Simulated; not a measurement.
## HfTe2 monolayer (2H): modes against uniaxial strain along a, the zigzag direction, with the width clamped

Aim: how do the optical modes of HfTe2 monolayer (2H) shift and split under this strain?

Main program and level: unnamed code; DFT LDA, scalar-relativistic, plane waves, PAW; PAW set soft_1.

## Step 1: Set-up

The cell holds 3 atoms: 1 Hf and 2 Te. Cell: a = 3.950 Å, b = 3.950 Å, c = 31.000 Å, α = 90.0°, β = 90.0°, γ = 120.0°. Vacuum lies along c. The height across the vacuum is the one that the program set for its solve, not the one typed.

## Step 2: Relaxation

The cell and atoms are relaxed, since residual forces and stress would shift the frequencies. The program lengthens the typed cell of 20.0 Å along the normal to 31.0 Å, as its cut-off of the electrostatics needs, and moves no atom.

Contents of input.yaml:

```yaml
crystal:
  lattice:
    - [3.95, 0.0, 0.0]
    - [-1.975, 3.4208, 0.0]
    - [0.0, 0.0, 20.0]
  atoms:
    - { symbol: Hf, position: [0.333333, 0.666667, 0.5] }
    - { symbol: Te, position: [0.666667, 0.333333, 0.59] }
    - { symbol: Te, position: [0.666667, 0.333333, 0.41] }
  periodic: [true, true, false]
kpoints:
  mp_grid: { grid: [12, 12, 1] }
hamiltonian:
  xc: lda
  pseudopotentials: { kind: paw, paw: { folder: soft_1 }, xc_functional: pbe }
scf:
  occupations: { method: gaussian, width: 0.02 }
output:
  forces: true
  stress: true
  eigenvalues: true
  write_density: true
  write_potential: true
  elf: true
  volumetric_format: npy
relax:
  adjacent_minimum: "off"
  f_tol: 0.005
  max_steps: 80
  cell: { stress_2d_tol: 0.02 }
```

On the command line:

```sh
> dft run input.yaml --threads 4 --pin off --max-ram 16384MiB --backend cpu --events-out ev --progress --plain --runs-dir out
```

Numbers of over 12 decimals in the logs are rounded to 6 here.

The log of the run:

```text
Warning: crystal.periodic: the lattice vector that does not repeat stood 0.000° off the slab's normal, 20.000 Å along it as the deck builds it. The run solves the slab on a vector along the normal, 31.000 Å long, with every atom where it was (on the deck's vector they left 16.40 Å outside them, and the widest stretch free of ions among them is 1.80 Å). A fractional position that the run reports is one of the run's ce [...]
Warning: the atoms were moved onto the symmetric positions of the space group found under crystal.symmetry.tolerance 1.0e-5 (fractional; no operation is sought that the atoms, as they stand in a round, miss by more than twice it, and no atom is moved by as much as it), and the run uses the moved positions. Before a round's move an operation carried an atom to 5.27e-6 Å from where it should land, the largest such dist [...]
crystal.periodic: the lattice vector that does not repeat stood 0.000° off the slab's normal, 20.000 Å along it as the deck builds it. The run solves the slab on a vector along the normal, 31.000 Å long, with every atom where it was (on the deck's vector they left 16.40 Å outside them, and the widest stretch free of ions among them is 1.80 Å). A fractional position that the run reports is one of the run's cell, which [...]
Engine: dft, aarch64-unknown-linux-gnu
Pseudopotentials: kind: paw
Pseudopotential: Hf, paw, valence charge 26, recommended cutoff 420 eV (normal), soft_1/Hf.paw
Pseudopotential: Te, paw, valence charge 16, recommended cutoff 420 eV (normal), soft_1/Te.paw
Functional definition: SPW92
  exchange = slater_x
  correlation = pw_c
Crystal: 3 atoms, lattice volume = 418.877 Å³
Basis set: ecut = 420 eV, 8287 PW (Γ)
Bands: 35, of which v1, the nominal top of the filled ones, is band 29 counted from 1 (28 counted from 0)
Symmetry: 12 space group operations
Space group: P-6m2 (ITA 187), of the structure as read, at distance tolerance 7.5e-5 Å
k-points: 19 of 144 (time reversal used)
Non-local potential: Hf, projectors of the file, l = 0: 3, l = 1: 2, l = 2: 2, l = 3: 3
Non-local potential: Te, projectors of the file, l = 0: 2, l = 1: 2, l = 2: 2, l = 3: 1
PAW form: soft (Blöchl's): semilocal exchange-correlation on the pseudo side does not see the compensation charge
PAW frozen core: Hf, regenerated for the run's functional, and the local potential with it (the file was generated under x = pbe(κ = 0.804, μ = 0.219515), c = pbe(β = 0.066725))
PAW frozen core: Te, regenerated for the run's functional, and the local potential with it (the file was generated under x = pbe(κ = 0.804, μ = 0.219515), c = pbe(β = 0.066725))
PAW one-centre angular grid: Hf, 590 points (default); XC on 64 Gauss nodes
PAW one-centre angular grid: Te, 590 points (default); XC on 64 Gauss nodes
Initial density: superposition of atomic densities (neutral atoms: chi_scale 0, normalization atom)
Initial wavefunctions: pseudopotential atomic-orbital guess
Functional: x = slater, c = lda
iter 1 solved again at ethr=2.30e-3 eV; its pass at ethr=3.10e-3 eV (dr2=1.33e0 eV) is discarded
SCF iter   1: F=—  HF=-29134.143175 eV  |F-HF|=—  |Δ(HF+E_count)|=         —  Δρ=1.43e-2  dr2=1.32e0  ethr=2.30e-3  ⟨swp⟩=1.2  Hψ=4987  notcnv=0
preconditioner: auto → Resta (q_TF=auto, 1.962 Å⁻¹)  ε∞=1.8  [insulator: Δε(μ)=0.796 eV  Ē_g=11.014 eV  σ=0.020 eV  W_gap=1.00  n_scr=60 (ndim 8)  ℏωp=9.9 eV  f_vac=0.752  D(μ)=0.00/eV (n_scr^D=0)  ε∞_Penn≈1.8  vacuum switching on, ρ_ref=8.8e-3 e/Å³]
SCF iter   2: F=—  HF=-29133.816253 eV  |F-HF|=—  |Δ(HF+E_count)|=   3.27e-1  Δρ=6.68e-3  dr2=3.30e-1  ethr=2.28e-3  ⟨swp⟩=4.2  Hψ=1297  notcnv=0
SCF iter   3: F=—  HF=-29133.793003 eV  |F-HF|=—  |Δ(HF+E_count)|=   2.32e-2  Δρ=4.39e-3  dr2=2.58e-1  ethr=5.69e-4  ⟨swp⟩=5.3  Hψ=1709  notcnv=0  defer=3
SCF iter   4: F=—  HF=-29133.750448 eV  |F-HF|=—  |Δ(HF+E_count)|=   4.26e-2  Δρ=1.44e-3  dr2=7.03e-3  ethr=4.45e-4  ⟨swp⟩=3.9  Hψ=1090  notcnv=0  defer=17
SCF iter   5: F=—  HF=-29133.750297 eV  |F-HF|=—  |Δ(HF+E_count)|=   1.51e-4  Δρ=3.90e-4  dr2=3.47e-4  ethr=1.21e-5  ⟨swp⟩=3.4  Hψ=1479  notcnv=0  defer=22
SCF iter   6: F=—  HF=-29133.750270 eV  |F-HF|=—  |Δ(HF+E_count)|=   2.68e-5  Δρ=1.21e-4  dr2=3.22e-5  ethr=5.99e-7  ⟨swp⟩=3.5  Hψ=1458  notcnv=0  defer=22
SCF iter   7: F=—  HF=-29133.750353 eV  |F-HF|=—  |Δ(HF+E_count)|=   8.30e-5  Δρ=4.90e-5  dr2=8.63e-6  ethr=5.55e-8  ⟨swp⟩=2.9  Hψ=1453  notcnv=0  defer=22
SCF iter   8: F=—  HF=-29133.750347 eV  |F-HF|=—  |Δ(HF+E_count)|=   6.76e-6  Δρ=1.62e-5  dr2=9.42e-7  ethr=1.49e-8  ⟨swp⟩=2.8  Hψ=1374  notcnv=0  defer=22
SCF iter   9: F=-29133.750346 eV  HF=-29133.750346 eV  |F-HF|=3.32e-8  |Δ(HF+E_count)|=   4.04e-7  Δρ=5.01e-6  dr2=6.61e-8  ethr=1.72e-10  ⟨swp⟩=22.1  Hψ=7882  notcnv=0
SCF 1 converged in 9 iterations: F = -29133.750346 eV  dr2 = 6.61e-8
  greatest PAW one-centre occupation: 0.999 electrons in one spin orbital (limit 2), on the Te atom at site 2 (counted from 0), in its partial waves of l = 2
relax step   1: F+E_penalty+E_count = -29133.75034628 eV  Δ(F+E_penalty+E_count) = +0.000e0 eV  max|allowed force component| = 1.133e-1 eV/Å  Δτ_max = 0.0000 Å  P = -3.124 N/m  Ω = 418.877 Å³  fix = [c, alpha, beta]  reactions: c -0.000 N/m  (9 SCF iters, dr2 threshold 1.00e-7 eV, accepted)
Crystal: 3 atoms, lattice volume = 389.078 Å³
Basis set: ecut = 420 eV, 7615 PW (Γ)
Initial density: handed on by an earlier stage of this run
Initial wavefunctions: those handed on with the density
iter 1 solved again at ethr=1.90e-4 eV; its pass at ethr=3.10e-3 eV (dr2=1.10e-1 eV) is discarded
SCF iter   1: F=—  HF=-29133.867914 eV  |F-HF|=—  |Δ(HF+E_count)|=         —  Δρ=2.12e-3  dr2=1.14e-1  ethr=1.90e-4  ⟨swp⟩=3.6  Hψ=4704  notcnv=0
preconditioner: auto → Resta (q_TF=auto, 1.987 Å⁻¹)  ε∞=1.8  [insulator: Δε(μ)=0.088 eV  Ē_g=11.314 eV  σ=0.020 eV  W_gap=1.00  n_scr=48 (ndim 8)  ℏωp=10.3 eV  f_vac=0.754  D(μ)=0.02/eV (n_scr^D=0)  ε∞_Penn≈1.8  vacuum switching on, ρ_ref=9.3e-3 e/Å³]
SCF iter   2: F=—  HF=-29133.867318 eV  |F-HF|=—  |Δ(HF+E_count)|=   5.96e-4  Δρ=2.39e-3  dr2=1.15e-1  ethr=1.90e-4  ⟨swp⟩=5.1  Hψ=1423  notcnv=0
SCF iter   3: F=—  HF=-29133.850313 eV  |F-HF|=—  |Δ(HF+E_count)|=   1.70e-2  Δρ=5.98e-4  dr2=1.50e-3  ethr=1.90e-4  ⟨swp⟩=3.8  Hψ=1053  notcnv=0  defer=1
SCF iter   4: F=—  HF=-29133.849917 eV  |F-HF|=—  |Δ(HF+E_count)|=   3.96e-4  Δρ=1.67e-4  dr2=7.44e-5  ethr=2.58e-6  ⟨swp⟩=3.6  Hψ=1551  notcnv=0  defer=1
SCF iter   5: F=—  HF=-29133.849944 eV  |F-HF|=—  |Δ(HF+E_count)|=   2.65e-5  Δρ=9.16e-5  dr2=2.23e-5  ethr=1.28e-7  ⟨swp⟩=2.9  Hψ=1414  notcnv=0  defer=1
[...]
iter 1 solved again at ethr=1.36e-5 eV; its pass at ethr=3.10e-3 eV (dr2=7.89e-3 eV) is discarded
SCF iter   1: F=—  HF=-29133.845064 eV  |F-HF|=—  |Δ(HF+E_count)|=         —  Δρ=8.48e-4  dr2=8.62e-3  ethr=1.36e-5  ⟨swp⟩=4.0  Hψ=3867  notcnv=0
preconditioner: auto → Resta (q_TF=auto, 1.987 Å⁻¹)  ε∞=1.8  [insulator: Δε(μ)=0.150 eV  Ē_g=11.340 eV  σ=0.020 eV  W_gap=1.00  n_scr=48 (ndim 8)  ℏωp=10.3 eV  f_vac=0.757  D(μ)=0.00/eV (n_scr^D=0)  ε∞_Penn≈1.8  vacuum switching on, ρ_ref=9.3e-3 e/Å³]
SCF iter   2: F=—  HF=-29133.844885 eV  |F-HF|=—  |Δ(HF+E_count)|=   1.79e-4  Δρ=6.09e-4  dr2=8.18e-3  ethr=1.36e-5  ⟨swp⟩=4.2  Hψ=1236  notcnv=0
SCF iter   3: F=—  HF=-29133.843650 eV  |F-HF|=—  |Δ(HF+E_count)|=   1.23e-3  Δρ=2.44e-4  dr2=2.06e-4  ethr=1.36e-5  ⟨swp⟩=3.0  Hψ=1072  notcnv=0
SCF iter   4: F=—  HF=-29133.843676 eV  |F-HF|=—  |Δ(HF+E_count)|=   2.54e-5  Δρ=7.06e-5  dr2=1.25e-5  ethr=3.56e-7  ⟨swp⟩=3.8  Hψ=1526  notcnv=0
SCF iter   5: F=—  HF=-29133.843664 eV  |F-HF|=—  |Δ(HF+E_count)|=   1.15e-5  Δρ=3.09e-5  dr2=2.39e-6  ethr=2.15e-8  ⟨swp⟩=2.7  Hψ=1391  notcnv=0
iter 6 did not close the SCF: its close was put off until two iterations running show no level that it waits for move by more than its bar (scf_convergence_deferred on its scf_iter line)
SCF iter   6: F=-29133.843663 eV  HF=-29133.843664 eV  |F-HF|=1.43e-7  |Δ(HF+E_count)|=   6.58e-7  Δρ=6.13e-6  dr2=1.70e-7  ethr=5.17e-10  ⟨swp⟩=17.6  Hψ=7980  notcnv=0
SCF iter   7: F=-29133.843664 eV  HF=-29133.843664 eV  |F-HF|=3.64e-11  |Δ(HF+E_count)|=   3.95e-8  Δρ=2.12e-6  dr2=1.31e-8  ethr=2.92e-10  ⟨swp⟩=12.1  Hψ=6356  notcnv=0
SCF 3 converged in 7 iterations: F = -29133.843664 eV  dr2 = 1.31e-8
relax step   3: F+E_penalty+E_count = -29133.84366355 eV  Δ(F+E_penalty+E_count) = +6.278e-3 eV  max|allowed force component| = 2.954e-1 eV/Å  Δτ_max = 0.0296 Å  P = +0.409 N/m  Ω = 388.191 Å³  energy of the carried Pulay correction = +1.781e-3 eV  fix = [c, alpha, beta]  (7 SCF iters, dr2 threshold 3.00e-7 eV, rejected (line search))
[...]
relax step   4: F+E_penalty+E_count = -29133.85068085 eV  Δ(F+E_penalty+E_count) = -7.389e-4 eV  max|allowed force component| = 2.435e-3 eV/Å  Δτ_max = 0.0053 Å  P = +0.003 N/m  Ω = 388.057 Å³  energy of the carried Pulay correction = +1.789e-3 eV  fix = [c, alpha, beta]  reactions: c +0.000 N/m  (11 SCF iters, accepted)
Initial wavefunctions: pseudopotential atomic-orbital guess (no wavefunctions were taken with the density)
iter 1 solved again at ethr=3.65e-7 eV; its pass at ethr=3.10e-3 eV (dr2=2.12e-4 eV) is discarded
SCF iter   1: F=—  HF=-29133.848953 eV  |F-HF|=—  |Δ(HF+E_count)|=         —  Δρ=4.45e-5  dr2=1.61e-6  ethr=3.65e-7  ⟨swp⟩=6.9  Hψ=7118  notcnv=0
preconditioner: auto → Resta (q_TF=auto, 1.988 Å⁻¹)  ε∞=1.8  [insulator: Δε(μ)=0.109 eV  Ē_g=11.305 eV  σ=0.020 eV  W_gap=1.00  n_scr=48 (ndim 8)  ℏωp=10.3 eV  f_vac=0.755  D(μ)=0.00/eV (n_scr^D=0)  ε∞_Penn≈1.8  vacuum switching on, ρ_ref=9.3e-3 e/Å³]
SCF iter   2: F=—  HF=-29133.849032 eV  |F-HF|=—  |Δ(HF+E_count)|=   7.93e-5  Δρ=2.39e-5  dr2=7.69e-7  ethr=2.77e-9  ⟨swp⟩=4.1  Hψ=1845  notcnv=0
SCF iter   3: F=—  HF=-29133.849032 eV  |F-HF|=—  |Δ(HF+E_count)|=   6.90e-8  Δρ=1.12e-5  dr2=2.31e-7  ethr=1.33e-9  ⟨swp⟩=2.6  Hψ=1324  notcnv=0
SCF iter   4: F=—  HF=-29133.849032 eV  |F-HF|=—  |Δ(HF+E_count)|=   3.42e-8  Δρ=5.89e-6  dr2=2.17e-7  ethr=3.99e-10  ⟨swp⟩=3.4  Hψ=1212  notcnv=0
SCF iter   5: F=—  HF=-29133.849032 eV  |F-HF|=—  |Δ(HF+E_count)|=   2.24e-8  Δρ=2.00e-6  dr2=8.12e-9  ethr=3.74e-10  ⟨swp⟩=2.2  Hψ=787  notcnv=0
SCF iter   6: F=—  HF=-29133.849032 eV  |F-HF|=—  |Δ(HF+E_count)|=   3.00e-9  Δρ=4.26e-7  dr2=4.18e-10  ethr=1.40e-11  ⟨swp⟩=3.3  Hψ=1485  notcnv=0
SCF iter   7: F=—  HF=-29133.849032 eV  |F-HF|=—  |Δ(HF+E_count)|=  2.33e-10  Δρ=1.36e-7  dr2=2.46e-11  ethr=1.00e-12  ⟨swp⟩=3.1  Hψ=1498  notcnv=0
SCF iter   8: F=—  HF=-29133.849032 eV  |F-HF|=—  |Δ(HF+E_count)|=  3.64e-11  Δρ=3.16e-8  dr2=2.80e-12  ethr=1.00e-12  ⟨swp⟩=1.5  Hψ=718  notcnv=0
SCF iter   9: F=-29133.849032 eV  HF=-29133.849032 eV  |F-HF|=1.09e-11  |Δ(HF+E_count)|=  2.55e-11  Δρ=4.22e-9  dr2=6.30e-14  ethr=1.00e-12  ⟨swp⟩=11.7  Hψ=4731  notcnv=0
SCF 5 converged in 9 iterations: F = -29133.849032 eV  dr2 = 6.30e-14
relax step   5: F+E_penalty+E_count = -29133.84903180 eV  Δ(F+E_penalty+E_count) = +1.649e-3 eV  max|allowed force component| = 1.993e-3 eV/Å  Δτ_max = 0.0000 Å  P = -0.003 N/m  Ω = 388.057 Å³  fix = [c, alpha, beta]  reactions: c -0.000 N/m  stress off target by 2.76e-3 N/m on what of the cell is left free  SCF on the basis re-selected at this cell (its energy is not comparable with the rows above)  (9 SCF iters)
basis re-selected at this cell: Δ(F+E_penalty+E_count) = +1.649e-3 eV, ΔP = -0.006 N/m vs the last step (what re-selecting the basis moved, of the pressure what is left beyond the Pulay correction that the steps carried, after the strain that the cell walked since its last selection, with what the two solves' SCF thresholds leave and, on support functions, any second-order correction that the steps lacked; it is no m [...]
WARN: The output density's exchange-correlation potential varies sharply where the density is thin. Do not read a vacuum level from v_tot or v_xc, or from such a field of the output density. On a cell that repeats whose density bears no net charge and no dipole along the vacuum's axis use v_es (v_loc + v_h of the components); under efield.dipole_correction with no amplitude use v_es + v_field, which holds any externa [...]
SCF converged after 9 iterations
Free energy (F): -29133.849032 eV
Harris-Foulkes:  -29133.849032 eV  (|F-HF|=1.09e-11)
Internal energy: -29133.849031 eV  (E = F + TS)
E sigma→0 (E₀):  -29133.849032 eV
Entropy (-TS):   -0.000000 eV (-0.000 meV/atom)
Fermi energy:    -5.479213 eV
--- Per-component energies (eV) ---
  E_band       = -1582.685525
  E_kinetic    = 756.534746
  E_local      = -158378.979770  (includes V_loc(G=0)·N_el)
  E_nonlocal   = 218.071053
  E_hartree    = 78574.188243
  E_xc         = -507.722642
  E_vxc        = -459.405671  (∫ρ·V_xc dr)
  E_paw        = -16494.434699  (= ΣΔE_a)
  E_vpaw       = -867.282602  (= ΣTr[D̂ρ^β])
  E_aug_tail   = 0.000265  (compensation charges beyond the density's cutoff)
  E_ewald      = 66694.679400
  E_core_change = 3.814372  (= ΣΔE_core)
  E_smearing   = -0.000000  (= −TS)
  E_closure    = -0.000000  (closes the sum)
  Σ components = -29133.849032   (vs F -29133.849032, Δ=0.00e0)
--- Forces (eV/Å), atoms counted from 1 ---
  atom   1  Hf     0.00000000     0.00000000     0.00000000
  atom   2  Te    -0.00000000     0.00000000    -0.00199290
  atom   3  Te     0.00000000     0.00000000     0.00199290
  max |Σ_I F_I| component: 3.47e-16 eV/Å
--- 2D stress c σ (N/m, compression-positive) ---
       -0.002757       0.000000       0.000000
        0.000000      -0.002757       0.000000
        0.000000       0.000000      -0.000000
  P = ½ c Tr σ = -0.0028 N/m
--- Band table (eV; the first three rows and the last of 19) ---
  k-point 0: bands = [... 25 lower, -6.5182, -6.5182, -5.5319, -5.5319, -4.3120, -2.0736, -2.0736, -1.9077, ... 2 higher]
  k-point 1: bands = [... 25 lower, -6.6422, -6.4662, -5.6864, -5.6707, -4.3592, -2.2530, -2.2262, -2.0123, ... 2 higher]
  k-point 2: bands = [... 25 lower, -6.9878, -6.3282, -6.0442, -5.9894, -4.5760, -2.6009, -2.2960, -2.2306, ... 2 higher]
  k-point 18: bands = [... 25 lower, -8.6378, -7.9923, -7.7425, -6.3965, -4.2971, -3.2542, -1.8565, -1.3648, ... 2 higher]
--- Relaxed structure (4 steps of the walk, 3 accepted, 1 SCFs on fresh bases) ---
  F+E_penalty+E_count = -29133.84903180 eV   max|allowed force component| = 1.993e-3 eV/Å   (the final SCF, on the basis selected at the relaxed cell)
  cell:  # Å, volume = 388.0574 Å³
    - [3.801910, 0, 0]
    - [-1.900955, 3.292551, 0]
    - [0, 0, 31.0]
  atoms:
    - { symbol: Hf, position: [0.333333, 0.666667, 0.322581] }
    - { symbol: Te, position: [0.666667, 0.333333, 0.381628] }
    - { symbol: Te, position: [0.666667, 0.333333, 0.263534] }
```

Elapsed: 38 s, on 4 threads of Arm Neoverse V2, shared host; peak memory 0.79 GiB.

Step by step:

```csv
step,energy less that of the first step (eV),largest force component (eV/Å),volume (Å³)
1,0.0000,0.1133,418.88
2,-0.0996,0.0826,389.08
3,-0.0933,0.2954,388.19
4,-0.1003,0.0024,388.06
5*,-0.0987,0.0020,388.06
```

Relaxation steps marked * repeat the geometry before them on a plane-wave basis chosen anew for their cell, so energy and pressure can jump there. Relaxation step 3 was tried and not accepted.

Forces are held to the 12 operations that the run works with; a distortion that breaks them can't arise in this run.

```csv
cell as run,before,after,change
a (Å),3.950,3.802,-3.7 %
b (Å),3.950,3.802,-3.7 %
```

The atoms that moved most (Å, along periodic axes as changes of fractional coordinates times the final cell, across vacuum about the mean position):

```csv
atom,dx,dy,dz,length
Te2,0.000,0.000,0.030,0.030
Te3,0.000,0.000,-0.030,0.030
```

Final coordinates:

```xyz
3
Lattice="3.8019 0.0000 0.0000 -1.9010 3.2926 0.0000 0.0000 0.0000 31.0000" Properties=species:S:1:pos:R:3
Hf    0.0000    2.1950   10.0000
Te    1.9010    1.0975   11.8305
Te    1.9010    1.0975    8.1695
```

Numbers from this step:

| Property | Result |
| --- | --- |
| gap on the k-mesh | 0.1092 eV |
| area per atom | 4.173 Å² |

ELF in the ac plane at fractional y = 0.333, with atoms of Te within 0.2 Å of it. It is the smooth field of the valence electrons, not physical close to the nuclei.

Values, 24 rows by 14 columns, each cell a mean:
```
0.00 0.00 0.00 0.00 0.00 0.00 0.00 0.00 0.00 0.00 0.00 0.00 0.00 0.00
0.00 0.00 0.00 0.00 0.00 0.00 0.00 0.00 0.00 0.00 0.00 0.00 0.00 0.00
0.00 0.00 0.00 0.00 0.00 0.00 0.00 0.00 0.00 0.00 0.00 0.00 0.00 0.00
0.00 0.00 0.00 0.00 0.00 0.00 0.00 0.00 0.00 0.00 0.00 0.00 0.00 0.00
0.00 0.00 0.00 0.00 0.00 0.00 0.00 0.00 0.00 0.00 0.00 0.00 0.00 0.00
0.00 0.00 0.00 0.00 0.00 0.00 0.00 0.00 0.00 0.00 0.00 0.00 0.00 0.00
0.00 0.00 0.00 0.00 0.00 0.00 0.00 0.00 0.00 0.00 0.00 0.00 0.00 0.00
0.00 0.00 0.00 0.00 0.00 0.00 0.00 0.00 0.00 0.00 0.00 0.00 0.00 0.00
0.00 0.00 0.00 0.00 0.00 0.00 0.00 0.00 0.00 0.00 0.00 0.00 0.00 0.00
0.00 0.00 0.00 0.00 0.00 0.00 0.00 0.00 0.00 0.00 0.00 0.00 0.00 0.00
0.00 0.00 0.00 0.00 0.00 0.00 0.00 0.00 0.00 0.00 0.00 0.00 0.00 0.00
0.00 0.00 0.00 0.00 0.00 0.00 0.00 0.00 0.00 0.00 0.00 0.00 0.00 0.00
0.01 0.00 0.00 0.00 0.01 0.03 0.08 0.14 0.18 0.20 0.19 0.16 0.10 0.05
0.25 0.08 0.03 0.05 0.18 0.44 0.61 0.71 0.74 0.75 0.75 0.73 0.66 0.52
0.57 0.33 0.15 0.23 0.50 0.62 0.55 0.38 0.24 0.18 0.20 0.32 0.50 0.60
0.40 0.25 0.17 0.21 0.35 0.50 0.53 0.46 0.38 0.33 0.35 0.43 0.51 0.53
0.22 0.15 0.14 0.15 0.19 0.30 0.39 0.41 0.38 0.36 0.37 0.40 0.41 0.35
0.59 0.38 0.20 0.28 0.53 0.61 0.51 0.30 0.14 0.09 0.11 0.23 0.44 0.58
0.41 0.16 0.05 0.10 0.32 0.59 0.70 0.71 0.68 0.65 0.67 0.70 0.71 0.66
0.05 0.01 0.00 0.01 0.03 0.12 0.23 0.35 0.41 0.43 0.42 0.37 0.27 0.16
0.00 0.00 0.00 0.00 0.00 0.00 0.00 0.01 0.02 0.02 0.02 0.01 0.01 0.00
0.00 0.00 0.00 0.00 0.00 0.00 0.00 0.00 0.00 0.00 0.00 0.00 0.00 0.00
0.00 0.00 0.00 0.00 0.00 0.00 0.00 0.00 0.00 0.00 0.00 0.00 0.00 0.00
0.00 0.00 0.00 0.00 0.00 0.00 0.00 0.00 0.00 0.00 0.00 0.00 0.00 0.00
```
Columns run along a (3.8 Å), rows up along c (31.0 Å). Atoms in or near the plane, at fractional coordinates: Te at (0.67, 0.38), Te at (0.67, 0.26).

Valence density in the ac plane at fractional y = 0.333, with atoms of Te within 0.2 Å of it. It is the smooth field of the valence electrons, not physical close to the nuclei.

Ten steps, logarithmic in the rise over the least value, from '_' (0 e/Å³) to '@' (11 e/Å³), each cell a mean:
```
____________________________
____________________________
____________________________
____________________________
____________________________
____________________________
____________________________
____________________________
____________________________
____________________________
____________________________
____________________________
____________________________
____________......::......__
::......::--==**%%@@@@##++--
::::::::::::--==++****++----
::::::::::::::::------::::::
::......::--==##@@@@@@##++--
..________..::--======--::..
____________________________
____________________________
____________________________
____________________________
____________________________
```
Columns run along a (3.8 Å), rows up along c (31.0 Å). Atoms in or near the plane, at fractional coordinates: Te at (0.67, 0.38), Te at (0.67, 0.26).

Electrostatic potential energy in the ac plane at fractional y = 0.333, with atoms of Te within 0.2 Å of it. With pseudopotentials it is smooth inside the atoms' cores, unlike the true potential.

Ten even steps from '0' (-27 eV) to '9' (0 eV), each cell a mean:
```
99999999999999
99999999999999
99999999999999
99999999999999
99999999999999
99999999999999
99999999999999
99999999999999
99999999999999
99999999999999
99999999999999
99999999999999
99999999999999
99999999888899
89998620355114
77777753343356
66556777666677
78988510365004
99999876544578
99999999999999
99999999999999
99999999999999
99999999999999
99999999999999
```
Columns run along a (3.8 Å; values clipped at the 3rd and 97th percentile), rows up along c (31.0 Å). Atoms in or near the plane, at fractional coordinates: Te at (0.67, 0.38), Te at (0.67, 0.26).

(Part 1 of 3 ends here.)

[Logs are printed without paths, hosts, clocks, repeated set-up lines and the standing remarks that a program may print on its own settings, such as how far it seeks lower states.]

[Hosts, paths, dates, database ids (printed as entryN), source tags and the programs' standing remarks are cut or masked in the printed files.]
